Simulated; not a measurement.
# VGe2N4 monolayer in a perpendicular field, part 2 of 4

Aim: how the VGe2N4 monolayer screens a field along its normal, and what the field does to its bands. A positive field points along +c.

Plane-wave DFT, PBE-D3(BJ), built-in PAW.

So far. Step 2 (Relaxing the slab): The lattice constant a goes from 3.020 to 2.984 Å.

### Step 3. Atoms held, field 0

A sawtooth potential applies the field, turning back in the middle of the vacuum. With the dipole correction the typed value is the field outside the slab. The induced dipole is small, so the SCF threshold is tight.

The cell differs from the one that the last finished run ended in (c 45.176 → 25.320 Å).

input.yaml reads:

```yaml
crystal:
  lattice:
    - [2.9841861693, 0.0, 0.0]
    - [-1.4920930847, 2.5843810322, 0.0]
    - [0.0, 0.0, 25.3196034492]
  atoms:
    - { symbol: "N", position: [0.0, 0.0, 0.355455804] }
    - { symbol: Ge, position: [0.3333333333, 0.6666666667, 0.3811232178] }
    - { symbol: "N", position: [0.3333333333, 0.6666666667, 0.4552747231], spin: -0.05 }
    - { symbol: V, position: [0.0, 0.0, 0.5], spin: 0.76 }
    - { symbol: "N", position: [0.3333333333, 0.6666666667, 0.5447252769], spin: -0.05 }
    - { symbol: Ge, position: [0.3333333333, 0.6666666667, 0.6188767822] }
    - { symbol: "N", position: [0.0, 0.0, 0.644544196] }
magnetization:
  spin_polarized: true
kpoints:
  mp_grid: { grid: [18, 18, 1] }
  band_path:
    path: [[0, 0, 0], [0.5, 0, 0], [0.33333333, 0.33333333, 0], [0, 0, 0]]
    npoints: 16
hamiltonian:
  xc: pbe
  dispersion: d3bj
scf:
  occupations: { method: fermi_dirac, width: 0.02585 }
  convergence: { dr2_threshold: 1.0e-10 }
efield:
  axis: 3
  dipole_correction: true
  ramp_position: 0.97
  ramp_width: 0.06
  amplitude: 0
output:
  dos: { projected: true, e_range: [-6, 5] }
  bader: true
  write_potential: true
  write_density: true
  volumetric_format: npy
  elf: true
```

Launch:

```bash
> dft run input.yaml --threads 4 --pin off --max-ram 6144MiB --backend cpu --events-out ev --progress --plain --runs-dir out
```

Numbers of over 12 decimals in the logs are rounded to 6 here.

Output:

```text
[...]
Crystal: 7 atoms, lattice volume = 195.272 Å³
Basis set: ecut = 420 eV, 3721 PW (Γ)
Bands: 38, of which v1, the nominal top of the filled ones, is band 31 counted from 1 (30 counted from 0)
Symmetry: 6 space group operations
k-points: 37 of 324 (time reversal used)
[...]
Starting moments: Σ|m| = 0.86 μB on 3 of 7 sites
[...]
SCF iter   1: F=—  HF=-13036.552650 eV  |F-HF|=—  |Δ(HF+E_count)|=         —  Δρ=4.96e-2 (↑4.96e-2 ↓4.52e-2)  dr2=1.99e1  dr2_m=1.23e-1  M=0.345 μB ∫|m|=0.395 μB  β_m=0.63  ethr=3.10e-3  p=-0.000 e·Å  D=-3.71e-15 V/Å  ΔV_dip=0.00 eV  dr2_dipole=3.70e-8  V_vac-E_F(+/−)=6.72/6.72 eV  ⟨swp⟩=10.0  Hψ=13479  notcnv=0
[...]
efield: sawtooth ramp at fractional position 0.9700 (set: `efield.ramp_position`, or a place that a band, a saddle search or an elastic batch's reference lends), width 0.0600; the density the first Hamiltonian is built on has a dipole p = -0.000 e·Å; the dipole correction subtracts the counter field D = -3.71e-15 V/Å, which shifts the + side's vacuum level by +0.00 eV against the − side's; the planar-averaged density in the ramp window peaks in size at 2.4e-5 e/Å³
[...]
SCF iter   2: F=—  HF=-13037.651273 eV  |F-HF|=—  |Δ(HF+E_count)|=    1.10e0  Δρ=1.87e-2 (↑1.87e-2 ↓1.85e-2)  dr2=2.72e0  dr2_m=3.94e-3  M=0.506 μB ∫|m|=0.554 μB  β_m=0.38  ethr=3.10e-3  p=0.000 e·Å  D=3.00e-5 V/Å  ΔV_dip=-0.00 eV  dr2_dipole=7.48e-8  V_vac-E_F(+/−)=6.39/6.39 eV  ⟨swp⟩=3.6  Hψ=6697  notcnv=0  defer=138
density mixer auto → msr1: a metal under ldos (density of states about μ 0.51 of a free-electron gas's, 18 screened modes)
SCF iter   3: F=—  HF=-13040.707845 eV  |F-HF|=—  |Δ(HF+E_count)|=    3.06e0  Δρ=1.21e-2 (↑8.68e-3 ↓1.21e-2)  dr2=3.13e-1  dr2_m=7.37e-2  M=0.764 μB ∫|m|=0.850 μB  β_m=0.53  ethr=3.10e-3  p=-0.000 e·Å  D=-1.19e-5 V/Å  ΔV_dip=0.00 eV  dr2_dipole=3.61e-9  V_vac-E_F(+/−)=5.83/5.83 eV  ⟨swp⟩=2.6  Hψ=4761  notcnv=0  defer=135
[...]
SCF iter  16: F=-13041.451395 eV  HF=-13041.451395 eV  |F-HF|=4.18e-11  |Δ(HF+E_count)|=  7.82e-11  Δρ=4.24e-8 (↑4.03e-8 ↓4.24e-8)  dr2=2.09e-11  dr2_m=6.76e-13  M=0.997 μB ∫|m|=1.226 μB  ethr=1.00e-12  p=-0.000 e·Å  D=-1.06e-8 V/Å  ΔV_dip=0.00 eV  dr2_dipole=1.16e-14  V_vac-E_F(+/−)=5.81/5.81 eV  ⟨swp⟩=11.0  Hψ=9635  notcnv=0
SCF 1 converged in 16 iterations: F = -13041.451395 eV  dr2 = 2.09e-11
[...]
NSCF: frozen V_eff on 49 k-points
efield: sawtooth ramp at fractional position 0.9700 (kept from the solve that this one continues, or follows in the run), width 0.0600; the density the first Hamiltonian is built on has a dipole p = -0.000 e·Å; the dipole correction subtracts the counter field D = -1.06e-8 V/Å, which shifts the + side's vacuum level by +0.00 eV against the − side's; the planar-averaged density in the ramp window peaks in size at 2.4e-5 e/Å³
SCF converged after 16 iterations
Magnetization: 0.9967 μB (30.9983 up, 30.0017 down)
Absolute magnetization: 1.2260 μB (∫|ρ↑−ρ↓|, with the PAW one-centre terms)
[...]
Per-site moments (μB) at R_I (Å): [(0.00380638, 0.759584), (0.00306061, 0.759584), (-0.049164, 0.774463), (0.778267, 0.850475), (-0.049164, 0.774463), (0.00306061, 0.759584), (0.00380632, 0.759584)]
Free energy (F): -13041.451395 eV
[...]
Internal energy: -13041.450923 eV  (E = F + TS)
E sigma→0 (E₀):  -13041.451159 eV
Entropy (-TS):   -0.000473 eV (-0.068 meV/atom)
Fermi energy:    1.024575 eV
Dipole field:    D = -0.000000 V/Å  (p = -0.000000 e·Å, saw-weighted, corrected)
Work function:   Φ+ = 5.8103 eV   Φ− = 5.8103 eV
Levels:          The Fermi level and band energies are counted from a zero that moves with the ramp; work functions are not
[...]
--- Band table (eV; the first three rows and the last of 74) ---
  k-point 0 ↑: bands = [... 27 lower, -0.9662, -0.9662, -0.3741, 0.9329, 3.2702, 3.2702, 3.3178, 3.4727, ... 3 higher]
  k-point 1 ↑: bands = [... 27 lower, -1.0678, -1.0158, -0.2837, 0.9517, 3.1417, 3.1458, 3.3286, 3.4360, ... 3 higher]
  k-point 2 ↑: bands = [... 27 lower, -1.2446, -1.1533, -0.2131, 0.8965, 2.9812, 2.9955, 3.3300, 3.4871, ... 3 higher]
  k-point 36 ↓: bands = [... 27 lower, -2.2900, -1.1069, -0.6024, 1.3051, 2.6918, 3.7236, 4.1377, 4.1943, ... 3 higher]
--- Bader charges: 7 sites ---
  site symbol  charge [e]  shift [e]    m [muB]
     0      N     -1.4792     0.0163     0.0063
     1     Ge      1.9840     0.0213     0.0075
     2      N     -1.3953     0.0049     0.0012
     3      V      1.7809     0.0000     0.9667
     4      N     -1.3953     0.0049     0.0012
     5     Ge      1.9840     0.0213     0.0075
     6      N     -1.4792     0.0163     0.0063
  estimated error of the sums over rays = 6.8e-4 e
```

Run time: 55 s. Hardware: 4 threads of Arm Neoverse V1, shared host; peak memory 0.9 GiB; 3.6 min of CPU time.

Numbers from this step:

```
energy at zero smearing           : -13041.4512 eV
total moment                      : 0.9967 μB
site moments                      : 0.003806, 0.003061, -0.04916, 0.7783, -0.04916, 0.003061, 0.003806 μB
dipole along the normal           : -1.70e-7 e·Å
gap along the path                : 0.2021 eV
ionisation energy, upper face     : 5.883 eV
electron affinity, upper face     : 5.681 eV
gap, the smaller of path and mesh : 0.2021 eV
```

Running mean over a fixed 2.7 Å (it still follows the layers) of the planar mean; the ramp of the sawtooth is left out. Table of electron's electrostatic potential energy less the Fermi level by z:

```csv
z (Å),electron's electrostatic potential energy less the Fermi level (eV)
3.5,5.81
4.0,5.81
4.5,5.81
5.0,5.81
5.5,5.81
6.0,5.79
6.5,5.73
7.0,5.39
7.5,3.57
8.0,-0.360
8.5,-4.21
9.0,-6.99
9.5,-8.13
10.0,-8.55
10.5,-7.69
11.0,-6.43
11.5,-6.42
12.0,-7.59
12.5,-9.04
13.0,-8.62
13.5,-7.04
14.0,-6.28
14.5,-6.76
15.0,-8.19
15.5,-8.46
16.0,-7.87
16.5,-6.16
17.0,-2.92
17.5,1.17
18.0,4.53
18.5,5.58
19.0,5.77
19.5,5.80
20.0,5.81
20.5,5.81
21.0,5.81
21.5,5.81
22.0,5.81
```

The density of states has structure finer than the step of the table below, so its rows give means over 0.25 eV, whole bins alone (the curve runs from -6 to 2.11 eV). Peaks (eV: height): total -5.150: 7.67, -4.700: 9.95, -2.970: 10.3, -2.800: 8.36, -2.220: 7.74, -0.980: 11.2, 0.150: 8.94; up -5.170: 4.38, -4.700: 6.00, -3.300: 3.05, -2.970: 7.57, -2.250: 4.76, -0.980: 11.2, 1.580: 3.55; down -5.150: 5.38, -4.680: 5.42, -2.800: 5.29, -2.610: 4.14, -2.310: 4.16, -2.200: 6.17, 0.150: 8.94.

The density of states by energy, zero at the Fermi level of the run, which the smearing sets inside the gap; means over each step; values in states/eV a cell:

```csv
energy (eV),total,up,down
-5.75,3.45,1.77,1.68
-5.50,2.09,0.969,1.12
-5.25,3.83,2.03,1.80
-5.00,3.32,1.70,1.63
-4.75,6.28,3.23,3.05
-4.50,3.67,1.66,2.01
-4.25,2.33,1.21,1.12
-4.00,3.50,1.84,1.66
-3.75,3.17,1.59,1.57
-3.50,3.11,1.61,1.50
-3.25,3.66,1.87,1.79
-3.00,6.45,3.60,2.85
-2.75,5.93,2.79,3.13
-2.50,5.90,2.91,2.98
-2.25,6.03,2.84,3.19
-2.00,3.72,1.74,1.98
-1.75,2.37,1.10,1.27
-1.50,1.06,0.501,0.554
-1.25,1.22,0.460,0.764
-1.00,2.48,2.48,0
-0.75,1.08,1.08,0
-0.50,0.341,0.341,0
-0.25,0.290,0.290,0
0.00,0.210,0.120,0.0894
0.25,2.57,0.180,2.39
0.50,0.758,0.346,0.412
0.75,0.806,0.515,0.290
1.00,1.18,0.752,0.430
1.25,1.07,1.07,0
1.50,2.15,2.15,0
1.75,2.27,1.89,0.386
```

Projected DOS per atom over height of the atomic layer and energy from the Fermi level. Layers: N Ge N V N Ge N from below.

Ten even steps from '_' (0.00 states/eV) to '@' (1.87 states/eV), each cell a mean:
```
____..@@..____
____..%%..____
______==______
______--______
______==______
______%%______
______..______
______--______
______##______
..__..__..__..
--__::__::__--
++__++--++__++
==__%%==%%__==
++__##++##__++
--__==--==__--
::__------__::
--..------..--
--..........--
++::++--++::++
--..==::==..--
....::..::....
::..--..--..::
```
Columns: height of the atomic layer (Å) from 9 to 16.3 (not evenly spaced); rows upwards: energy from the Fermi level (eV) from -5.96 to 2.05.

Projected DOS per atom, spin up over height of the atomic layer and energy from the Fermi level. Layers: N Ge N V N Ge N from below.

Ten even steps from '_' (0.00 states/eV) to '@' (1.45 states/eV), each cell a mean:
```
____..**..____
____..@@..____
______++______
______--______
______..______
______________
______..______
______==______
______@@______
____..__..____
::__..__..__::
--__::::::__--
--__==--==__--
--__==--==__--
::__::::::__::
..__::::::__..
::__::::::__::
::____..____::
--..--::--..--
::..::::::..::
..__..__..__..
....::..::....
```
Columns: height of the atomic layer (Å) from 9 to 16.3 (not evenly spaced); rows upwards: energy from the Fermi level (eV) from -5.96 to 2.05.

Projected DOS per atom, spin down over height of the atomic layer and energy from the Fermi level. Layers: N Ge N V N Ge N from below.

Values in states/eV, 22 rows by 7 columns, each cell a mean:
```
0.00 0.00 0.04 0.87 0.04 0.00 0.00
0.00 0.00 0.00 0.05 0.00 0.00 0.00
0.01 0.01 0.01 0.11 0.01 0.01 0.01
0.01 0.01 0.02 0.25 0.02 0.01 0.01
0.01 0.01 0.02 0.52 0.02 0.01 0.01
0.02 0.01 0.06 1.43 0.06 0.01 0.02
0.00 0.00 0.00 0.00 0.00 0.00 0.00
0.00 0.00 0.00 0.00 0.00 0.00 0.00
0.00 0.00 0.00 0.00 0.00 0.00 0.00
0.15 0.00 0.18 0.02 0.18 0.00 0.15
0.38 0.01 0.26 0.11 0.26 0.01 0.38
0.56 0.02 0.57 0.32 0.57 0.02 0.56
0.45 0.04 0.78 0.43 0.78 0.04 0.45
0.56 0.09 0.71 0.44 0.71 0.09 0.56
0.29 0.06 0.41 0.28 0.41 0.06 0.29
0.26 0.07 0.29 0.26 0.29 0.07 0.26
0.30 0.10 0.29 0.25 0.29 0.10 0.30
0.33 0.11 0.15 0.12 0.15 0.11 0.33
0.53 0.20 0.56 0.36 0.56 0.20 0.53
0.31 0.17 0.37 0.20 0.37 0.17 0.31
0.18 0.10 0.22 0.11 0.22 0.10 0.18
0.26 0.17 0.29 0.12 0.29 0.17 0.26
```
Columns: height of the atomic layer (Å) from 9 to 16.3 (not evenly spaced); rows upwards: energy from the Fermi level (eV) from -5.96 to 2.05.

Deep bands are left out, so band numbers here count from the lowest band kept and differ from the log's. Electronic bands along the path, in eV, zero at the Fermi level of the run, which the smearing sets inside the gap; # counts the bands kept:

```csv
point,up #12,up #13,up #14,up #15,down #10,down #12,down #13,down #14
Γ,-1.40,-0.09,2.25,2.25,-1.87,-1.41,0.94,2.54
halfway,-1.56,-0.72,1.65,1.83,-2.62,-1.55,0.48,2.37
M,-2.09,-0.96,1.06,1.16,-2.40,-2.06,0.14,2.04
halfway,-1.93,-0.84,0.60,1.56,-2.87,-1.91,0.16,1.91
K,-1.62,-0.58,0.16,1.87,-3.31,-1.63,0.28,1.67
halfway,-1.66,-0.88,1.54,1.68,-2.54,-1.64,0.32,2.31
Γ,-1.40,-0.09,2.25,2.25,-1.87,-1.41,0.94,2.54
```

Spin density in the ca plane at fractional y = 0.667, with atoms of Ge and N within 0.2 Å of it.

Values in units of 1e-2 e/Å³, 5 rows by 16 columns, each cell a mean:
```
 0.0  0.0  0.0  0.0  0.0  0.0  0.0  0.0  0.0  0.1  0.9  7.7  1.4  0.2  0.0  0.0
 0.0  0.0  0.0  0.0  0.0  0.0  0.0  0.0  0.0  0.1  0.1  4.5  0.5  0.0  0.0  0.0
 0.0  0.0  0.0  0.0  0.0  0.0  0.0  0.0  0.0  0.4 -3.3  0.1 -3.3  0.1  0.1  0.0
 0.0  0.0  0.0  0.0  0.0  0.0  0.0  0.0  0.0  0.7 -3.5 -0.4 -3.7  0.5  0.0  0.0
 0.0  0.0  0.0  0.0  0.0  0.0  0.0  0.0  0.1  0.1 -0.7  2.6 -0.5 -0.1  0.1  0.0
```
Columns run along c (16.0 Å, from fractional 0.05 to 0.68 of the cell), rows up along a (3.0 Å). Atoms in or near the plane, at fractional coordinates: Ge at (0.38, 0.33), N at (0.46, 0.33), N at (0.54, 0.33), Ge at (0.62, 0.33).

Valence density in the ca plane at fractional y = 0.667, with atoms of Ge and N within 0.2 Å of it. It is the smooth field of the valence electrons, not physical close to the nuclei.

Ten steps, logarithmic in the rise over the least value, from '0' (0 e/Å³) to '9' (35 e/Å³), each cell a mean:
```
00000000000011211000011111100001121100000000
00000000000011211000001111100001121100000000
00000000000001221101111111111111221100000000
00000000000001344212332112332223531100000000
00000000000001598423453213454337972000000000
00000000000001599423453213454337973100000000
00000000000001355222343112343224542000000000
00000000000001221111121111221111221100000000
```
Columns run along c (16.0 Å, from fractional 0.16 to 0.79 of the cell), rows up along a (3.0 Å). Atoms in or near the plane, at fractional coordinates: Ge at (0.38, 0.33), N at (0.46, 0.33), N at (0.54, 0.33), Ge at (0.62, 0.33).

ELF in the ca plane at fractional y = 0.667, with atoms of Ge and N within 0.2 Å of it. It is the smooth field of the valence electrons, not physical close to the nuclei.

Ten even steps from '0' (0.00) to '9' (0.80), each cell a mean:
```
00000000000000000146787631012112112210146787
00000000000000000146787631012112211210146787
00000000000000000024565432357731147753235665
00000000000000000001333223699972389986322332
00000000000000000000220004894683495597300121
00000000000000000000220003893683494498300121
00000000000000000001232124799982399996321332
00000000000000000013565432368741158853234565
```
Columns run along c (16.0 Å, from fractional 0.05 to 0.68 of the cell), rows up along a (3.0 Å). Atoms in or near the plane, at fractional coordinates: Ge at (0.38, 0.33), N at (0.46, 0.33), N at (0.54, 0.33), Ge at (0.62, 0.33).

The gap is 0.20 eV, with the valence edge 5.88 eV and the conduction edge 5.68 eV under the upper vacuum level.

### Step 4. Atoms held, field 0.1 V/Å

input.yaml, as its differences from that of step 3:

```diff
@@ -29,8 +29,6 @@
   dipole_correction: true
-  ramp_position: 0.97
-  ramp_width: 0.06
-  amplitude: 0
+  ramp_position: 0.9372
+  ramp_width: 0.1256
+  amplitude: 0.1
 output:
-  dos: { projected: true, e_range: [-6, 5] }
-  bader: true
   write_potential: true
@@ -38,2 +36 @@
   volumetric_format: npy
-  elf: true
```

Output:

```text
[...]
Crystal: 7 atoms, lattice volume = 195.272 Å³
Basis set: ecut = 420 eV, 3721 PW (Γ)
Bands: 38, of which v1, the nominal top of the filled ones, is band 31 counted from 1 (30 counted from 0)
Symmetry: 6 space group operations
k-points: 37 of 324 (time reversal used)
[...]
Starting moments: Σ|m| = 0.86 μB on 3 of 7 sites
[...]
k-point 1 ↑: bands = [... 27 lower, -1.0679, -1.0158, -0.2839, 0.9516, 3.1323, 3.1540, 3.3282, 3.4359, ... 3 higher]
  k-point 2 ↑: bands = [... 27 lower, -1.2447, -1.1533, -0.2133, 0.8963, 2.9753, 3.0005, 3.3297, 3.4869, ... 3 higher]
  k-point 36 ↓: bands = [... 27 lower, -2.2902, -1.1087, -0.6008, 1.3049, 2.6916, 3.7233, 4.1374, 4.1939, ... 3 higher]
[key lines of the parts left out:]
SCF converged after 16 iterations
Magnetization: 0.9967 μB (30.9983 up, 30.0017 down)
Free energy (F): -13041.453161 eV
Fermi energy:    1.024401 eV
Dipole field:    D = 0.032732 V/Å  (p = 0.035322 e·Å, saw-weighted, corrected)
```

The job ended after 39 s (4 threads; peak memory 0.9 GiB).

The dipole is 0.0353 e·Å, and the gap 0.202 eV.

### Step 5. Atoms held, field -0.1 V/Å

input.yaml, as its differences from that of step 4:

```diff
@@ -31,3 +31,3 @@
   ramp_width: 0.1256
-  amplitude: 0.1
+  amplitude: -0.1
 output:
```

Output:

```text
[...]
Crystal: 7 atoms, lattice volume = 195.272 Å³
Basis set: ecut = 420 eV, 3721 PW (Γ)
Bands: 38, of which v1, the nominal top of the filled ones, is band 31 counted from 1 (30 counted from 0)
Symmetry: 6 space group operations
k-points: 37 of 324 (time reversal used)
[...]
Starting moments: Σ|m| = 0.86 μB on 3 of 7 sites
[...]
k-point 1 ↑: bands = [... 27 lower, -1.0679, -1.0158, -0.2839, 0.9516, 3.1323, 3.1540, 3.3282, 3.4359, ... 3 higher]
  k-point 2 ↑: bands = [... 27 lower, -1.2447, -1.1533, -0.2133, 0.8963, 2.9753, 3.0005, 3.3297, 3.4869, ... 3 higher]
  k-point 36 ↓: bands = [... 27 lower, -2.2902, -1.1087, -0.6008, 1.3049, 2.6916, 3.7233, 4.1374, 4.1939, ... 3 higher]
[key lines of the parts left out:]
SCF converged after 16 iterations
Magnetization: 0.9967 μB (30.9983 up, 30.0017 down)
Free energy (F): -13041.453161 eV
Fermi energy:    1.024401 eV
Dipole field:    D = -0.032732 V/Å  (p = -0.035322 e·Å, saw-weighted, corrected)
```

It took 39 s on 4 threads; peak memory 0.9 GiB; 2.5 min of CPU time.

The dipole is -0.0353 e·Å, and the gap 0.202 eV.

### Step 6. Single point, field 0.2 V/Å

input.yaml, as its differences from that of step 5:

```diff
@@ -31,3 +31,3 @@
   ramp_width: 0.1256
-  amplitude: -0.1
+  amplitude: 0.2
 output:
```

Output:

```text
[...]
Crystal: 7 atoms, lattice volume = 195.272 Å³
Basis set: ecut = 420 eV, 3721 PW (Γ)
Bands: 38, of which v1, the nominal top of the filled ones, is band 31 counted from 1 (30 counted from 0)
Symmetry: 6 space group operations
k-points: 37 of 324 (time reversal used)
[...]
Starting moments: Σ|m| = 0.86 μB on 3 of 7 sites
[...]
k-point 1 ↑: bands = [... 27 lower, -1.0682, -1.0157, -0.2845, 0.9513, 3.1199, 3.1629, 3.3272, 3.4355, ... 3 higher]
  k-point 2 ↑: bands = [... 27 lower, -1.2449, -1.1532, -0.2138, 0.8960, 2.9648, 3.0087, 3.3287, 3.4864, ... 3 higher]
  k-point 36 ↓: bands = [... 27 lower, -2.2907, -1.1140, -0.5960, 1.3042, 2.6908, 3.7225, 4.1367, 4.1927, ... 3 higher]
[key lines of the parts left out:]
SCF converged after 17 iterations
Magnetization: 0.9967 μB (30.9983 up, 30.0017 down)
Free energy (F): -13041.458460 eV
Fermi energy:    1.023889 eV
Dipole field:    D = 0.065469 V/Å  (p = 0.070650 e·Å, saw-weighted, corrected)
```

Elapsed: 41 s, on 4 threads; peak memory 0.89 GiB; 2.6 min of CPU time.

The dipole is 0.0706 e·Å, and the gap 0.202 eV.

### Step 7. Atoms held, field -0.2 V/Å

input.yaml, as its differences from that of step 6:

```diff
@@ -31,3 +31,3 @@
   ramp_width: 0.1256
-  amplitude: 0.2
+  amplitude: -0.2
 output:
```

Output:

```text
[...]
Crystal: 7 atoms, lattice volume = 195.272 Å³
Basis set: ecut = 420 eV, 3721 PW (Γ)
Bands: 38, of which v1, the nominal top of the filled ones, is band 31 counted from 1 (30 counted from 0)
Symmetry: 6 space group operations
k-points: 37 of 324 (time reversal used)
[...]
Starting moments: Σ|m| = 0.86 μB on 3 of 7 sites
[...]
k-point 1 ↑: bands = [... 27 lower, -1.0682, -1.0157, -0.2845, 0.9513, 3.1199, 3.1629, 3.3272, 3.4355, ... 3 higher]
  k-point 2 ↑: bands = [... 27 lower, -1.2449, -1.1532, -0.2138, 0.8960, 2.9648, 3.0087, 3.3287, 3.4864, ... 3 higher]
  k-point 36 ↓: bands = [... 27 lower, -2.2907, -1.1140, -0.5960, 1.3042, 2.6908, 3.7225, 4.1367, 4.1927, ... 3 higher]
[key lines of the parts left out:]
SCF converged after 16 iterations
Magnetization: 0.9967 μB (30.9983 up, 30.0017 down)
Free energy (F): -13041.458460 eV
Fermi energy:    1.023889 eV
Dipole field:    D = -0.065469 V/Å  (p = -0.070650 e·Å, saw-weighted, corrected)
```

Elapsed: 39 s, on 4 threads; peak memory 0.9 GiB; 2.5 min of CPU time.

The dipole is -0.0707 e·Å, and the gap 0.202 eV.

[end of part 2 of 4]

[Logs are printed without paths, hosts, clocks, repeated set-up lines and the standing remarks that a program may print on its own settings, such as how far it seeks lower states.]

[Hosts, paths, dates, database ids (printed as entryN), source tags and the programs' standing remarks are cut or masked in the printed files.]

[Maps of the electrostatic potential energy from the program leave out the sawtooth potential of an applied field or a dipole correction, so their vacuum need not be flat; planar profiles and work functions include it.]

[The density of states shown here was stored with 400 of the rows of the run's finer table, so its peaks can read low, often by over a quarter, or be missed, and its means over a window can be off by a tenth or more.]
